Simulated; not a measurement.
Computed results, one entry a study.

```
! title: 1T-IrS2 monolayer in a perpendicular field
! method: plane-wave DFT, PBE-D3(BJ), built-in PAW (and 2 further levels or steps)
! program: unnamed code
! settings of one run: cutoff 420 eV, 18×18×1 k-mesh, smearing width 0.05 eV, 1 layers, stack 1T-IrS2 monolayer, PAW set soft 2
! cost: 8 runs, 2.8 min in all on 2 threads of AMD EPYC 7B13 (Zen 3), shared host (the runs of this entry)
! notes: The program’s warnings: xc potential rough in thin density. The first relaxation ran with spin and lost its moment, and the later runs have none; other magnetic states were not tried. Spin-orbit coupling is left out, which matters for the bands of elements this heavy.
! gap without field: none
! work function, upper face: 5.81 eV
! equivalent conductor thickness, atoms held: 4.50 Å
CELL_PARAMETERS angstrom
3.53038 0.00000 0.00000
-1.76519 3.05740 0.00000
0.00000 0.00000 20.41866
ATOMIC_POSITIONS crystal
S 0.66667 0.33333 0.44077
Ir 0.00000 0.00000 0.50000
S 0.33333 0.66667 0.55923
```

[Logs are printed without paths, hosts, clocks, repeated set-up lines and the standing remarks that a program may print on its own settings, such as how far it seeks lower states.]

[Hosts, paths, dates, database ids (printed as entryN), source tags and the programs' standing remarks are cut or masked in the printed files.]

[Maps of the electrostatic potential energy from the program leave out the sawtooth potential of an applied field or a dipole correction, so their vacuum need not be flat; planar profiles and work functions include it.]
